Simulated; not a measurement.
# InP/GaAs: short-period superlattices, part 5 of 5

Wanted: band edges and complex bands along the stacking of InP/GaAs. The crystals are InP zinc blende(111) and GaAs zinc blende(111), on a common net of side 4.14 Å (-1.8 % and +1.8 % against typed lattice constants near PBE's). Layer spacings come from each crystal relaxed along the normal on that net, and the joins take the mean spacing. The stacks are then relaxed. The first steps treat the bulk crystals alone. r2SCAN has lattice constants of its own, so the true strain differs.

r2SCAN DFT, plane waves, PAW files (the session's first sound run).

So far, gap on path (eV): step 3 (band edges, strain -0.0176, crystal InP zinc blende(111)) 1.07; step 5 (the bulk crystal and its band edges, strain 0.0182, crystal GaAs zinc …) 0.389; step 7 (band edges of the superlattice, atomic layers of each crystal 6×6, k-mesh 8×8×2) 0.688; step 10 (band edges of the superlattice, atomic layers of each crystal 6×2, k-mesh 8×8×2) 0.807.

## Step 13: Band edges of the superlattice, atomic layers of each crystal 2×2, k-mesh 8×8×4

Another period, with its own band edges.

Input file input.yaml:

```yaml
crystal:
  lattice:
    - [4.14, 0.0, 0.0]
    - [-2.07, 3.5853451717, 0.0]
    - [-2.07, 1.1951150572, 6.6527167981]
  atoms:
    - { symbol: P, position: [-0.0036383624, 0.0036383624, -0.0108826609] }
    - { symbol: In, position: [0.3735279588, 0.6264720412, 0.1206454342] }
    - { symbol: As, position: [0.5060391884, 0.4939608116, 0.5180480156] }
    - { symbol: Ga, position: [0.8781918738, 0.1218081262, 0.6345511871] }
kpoints:
  mp_grid: { grid: [8, 8, 4] }
  band_path: { path: [VBM, CBM], npoints: 24 }
scf:
  occupations: { method: fixed }
  max_iter: 120
hamiltonian:
  xc: r2scan
output:
  eigenvalues: true
  write_potential: true
  write_density: true
  volumetric_format: npy
```

The run is started by

```console
$ dft run input.yaml --threads 4 --pin off --max-ram 8192MiB --backend cpu --events-out ev --progress --plain --runs-dir out
```

Numbers of over 12 decimals in the logs are rounded to 6 here.

The program printed:

```text
[...]
Crystal: 4 atoms, lattice volume = 98.748 Å³
Basis set: ecut = 500 eV, 2491 PW (Γ), exchange–correlation on 128×128×216 points (64 copies of the dense FFT grid, shifted against one another)
Bands: 28, of which v1, the nominal top of the filled ones, is band 23 counted from 1 (22 counted from 0)
Symmetry: 2 space group operations
[...]
k-points: 78 of 256 (time reversal used)
[...]
--- Band table (eV; the first three rows and the last of 78) ---
  k-point 0: bands = [... 19 lower, 5.7784, 6.8896, 6.9063, 6.9065, 7.5678, 8.5096, 11.0883, 11.0885, ... 1 higher]
  k-point 1: bands = [... 19 lower, 5.8917, 5.8921, 6.6988, 6.6990, 8.1032, 9.0036, 11.3865, 11.3868, ... 1 higher]
  k-point 2: bands = [... 19 lower, 6.1073, 6.1078, 6.3975, 6.3977, 8.2359, 9.1554, 11.7145, 11.7149, ... 1 higher]
  k-point 77: bands = [... 19 lower, 3.8834, 4.1286, 4.8689, 5.1851, 9.2694, 9.8545, 11.8073, 12.0086, ... 1 higher]
[key lines of the parts left out:]
SCF converged after 7 iterations
Free energy (F): -15027.474467 eV
Fermi energy:    6.906544 eV
```

Run time: 35 s. Hardware: 4 threads of Arm Neoverse V1, shared host; peak memory 0.71 GiB; 2.3 min of CPU time.

The electronic bands at the labelled points (eV, zero at the Fermi level (highest filled level under fixed occupations); v1 is the highest filled band, c1 the lowest empty one):

| point | v4 | v3 | v2 | v1 | c1 | c2 | c3 | c4 |
| --- | --- | --- | --- | --- | --- | --- | --- | --- |
| VBM | -1.13 | -0.10 | -0.01 | 0.00 | 0.74 | 1.63 | 4.18 | 4.19 |
| halfway | -1.13 | -0.04 | 0.00 | 0.00 | 0.68 | 1.61 | 4.18 | 4.18 |
| CBM | -1.13 | -0.02 | 0.00 | 0.00 | 0.66 | 1.60 | 4.18 | 4.18 |

The searched edges give 0.660 eV, as on the mesh.

For the gap on path, step 7 gave 0.688 eV; this run, with 4 atoms and atomic layers of each crystal 2×2, gives 0.660 eV.

## Step 14: Minibands and complex bands along the stacking, atomic layers of each crystal 2×2, k-mesh 8×8×4

This step: r2SCAN DFT, plane waves, PAW files; complex bands by layer matching along the plane's normal.

The whole cell is now the period, so open channels are minibands and Im kz is the decay through the stack.

Edit input.yaml of step 13 so:

```diff
@@ -12,3 +12,2 @@
   mp_grid: { grid: [8, 8, 4] }
-  band_path: { path: [VBM, CBM], npoints: 24 }
 scf:
@@ -20,4 +19,6 @@
   eigenvalues: true
-  write_potential: true
-  write_density: true
-  volumetric_format: npy
+  transmission:
+    leads: [[0, 0]]
+    kpoints: [[0.0, 0.0], [0.0104, -0.0208]]
+    e_range: [-1.5, 2.16]
+    de: 0.05
```

The program printed:

```text
[...]
Crystal: 4 atoms, lattice volume = 98.748 Å³
Basis set: ecut = 500 eV, 2491 PW (Γ), exchange–correlation on 128×128×216 points (64 copies of the dense FFT grid, shifted against one another)
Bands: 28, of which v1, the nominal top of the filled ones, is band 23 counted from 1 (22 counted from 0)
Symmetry: 2 space group operations
[...]
k-points: 78 of 256 (time reversal used)
[...]
k-point 2: bands = [... 19 lower, 6.1073, 6.1078, 6.3975, 6.3977, 8.2359, 9.1554, 11.7145, 11.7149, ... 1 higher]
  k-point 77: bands = [... 19 lower, 3.8834, 4.1286, 4.8689, 5.1851, 9.2694, 9.8545, 11.8073, 12.0086, ... 1 higher]
--- Transmission ---
  basis      : 151 plane waves across, 9 finite elements along
  points     : 2, as listed
[...]
channels       : 0.000000e0 a spin
[...]
slowest decay  : 0.0499 /Å at (0.0000, 0.0000)
[key lines of the parts left out:]
SCF converged after 7 iterations
Free energy (F): -15027.474467 eV
Fermi energy:    6.906544 eV
```

It took 24 s on 4 threads; peak memory 0.84 GiB; 95 s of CPU time.

Lower lead, k parallel (0, 0); values up to 1.5 1/Å, a degenerate pair printed once or twice; energies at which all values exceed this have no row. The Im kz of the slowest decaying states by energy, zero at the highest filled level on the SCF mesh:

| energy (eV) | decay 1 (Å⁻¹) | decay 2 (Å⁻¹) | decay 3 (Å⁻¹) | decay 4 (Å⁻¹) |
| --- | --- | --- | --- | --- |
| -1.5000 | 0.405 | 0.405 | 1.20 | 1.21 |
| -1.2500 | 0.236 | 0.237 | 1.15 | 1.19 |
| -1.0000 | 1.09 | 1.17 | 1.17 | - |
| -0.7500 | 0.0641 | 0.0643 | 1.02 | 1.15 |
| -0.5000 | 0.949 | 1.13 | 1.13 | - |
| -0.2500 | 0.877 | 1.11 | 1.11 | - |
| 0.0000 | 0.00386 | 0.0081 | 0.0147 | 0.801 |
| 0.2500 | 0.0479 | 0.224 | 0.224 | 0.720 |
| 0.5000 | 0.0444 | 0.296 | 0.296 | 0.630 |
| 0.7500 | 0.339 | 0.339 | 0.525 | 1.02 |
| 1.0000 | 0.367 | 0.367 | 0.392 | 0.993 |
| 1.2500 | 0.218 | 0.385 | 0.385 | 0.968 |
| 1.5000 | 0.0924 | 0.216 | 0.396 | 0.396 |
| 1.7500 | 0.266 | 0.400 | 0.400 | 0.914 |
| 2.0000 | 0.251 | 0.399 | 0.399 | 0.886 |

At the listed wavevectors the last open channel is at +0.00 eV and the next at +0.70 eV on the grid. At +0.35 eV, the grid energy nearest the filling level (the middle of the gap on the SCF mesh), the slowest state at the listed wavevectors decays with κ = 0.0499 Å⁻¹, its amplitude falling by e over 20 Å.

## Step 15: A check of the settings

This step: r2SCAN DFT, plane waves, PAW files; complex bands by layer matching along the plane's normal; changed: basis.ecutwfc = "300 eV", scf.algorithm = "direct_min", magnetization = {"spin_polarized": true}.

This run repeats an earlier one, its twin (the minibands run), with four settings changed (starting moments or atoms, scf.algorithm, basis.ecutwfc, magnetization.spin_polarized; files written aside). It is meant to test how the run responds to these settings.

input.yaml, the sections that differ from step 14:

```yaml
crystal:
  lattice:
    - [4.14, 0.0, 0.0]
    - [-2.07, 3.5853451717, 0.0]
    - [-2.07, 1.1951150572, 6.6527167981]
  atoms:
    - { symbol: P, position: [-0.0036383624, 0.0036383624, -0.0108826609], spin: 0.2 }
    - { symbol: In, position: [0.3735279588, 0.6264720412, 0.1206454342], spin: 0.2 }
    - { symbol: As, position: [0.5060391884, 0.4939608116, 0.5180480156], spin: 0.2 }
    - { symbol: Ga, position: [0.8781918738, 0.1218081262, 0.6345511871], spin: 0.2 }
scf:
  occupations: { method: fixed }
  max_iter: 120
  algorithm: direct_min
basis:
  ecutwfc: "300 eV"
magnetization:
  spin_polarized: true
# kpoints, hamiltonian, output: as in step 14
```

The program printed:

```text
Error: inconsistent input (scf.occupations.method, magnetization): a σ = 0 step fill (method: fixed, or a smearing width below the step floor) with no hard lock on the total moment puts the same N_el/2 bands in each spin channel, which gives a total moment of zero, but the starting moments sum to +0.8000 μB; make the starting moments (crystal.atoms[].spin / magnetization.per_species / magnetization.initial_magnetization) sum to zero, or set magnetization.spin_locking.lock_magnetization: hard with an even integer magnetization.initial_magnetization, or use a smearing method with a finite width, such as fermi_dirac
```

It took 0.14 s on 4 threads; peak memory 0.11 GiB.

The program refused the input before any cycle.

The program's message: “Error: inconsistent input (scf.occupations.method, magnetization): a σ = 0 step fill (method: fixed, or a smearing width below the step floor) with no hard lock on the total moment puts the same N_el/ …”

## Step 16: Summary of results

- gap, 6+6 layers: 0.688 eV
- gap, 6+2 layers: 0.807 eV
- gap, 2+2 layers: 0.660 eV
- least decay at +0.35 eV, listed points, 6+6 layers: 0.048 Å⁻¹
- least decay at +0.40 eV, listed points, 6+2 layers: 0.0592 Å⁻¹
- least decay at +0.35 eV, listed points, 2+2 layers: 0.0499 Å⁻¹

**Reading.** The gap is smallest for 2+2 layers and largest for 6+2, a spread of 0.15 eV (0.660 to 0.807 eV). Only the first crystal's layer differs between these two. Thickening the second crystal alone, from 2 to 6 planes, takes the gap from 0.807 to 0.688 eV. r2SCAN still narrows gaps, if less than LDA and GGA do.

[Logs are printed without paths, hosts, clocks, repeated set-up lines and the standing remarks that a program may print on its own settings, such as how far it seeks lower states.]

[Hosts, paths, dates, database ids (printed as entryN), source tags and the programs' standing remarks are cut or masked in the printed files.]
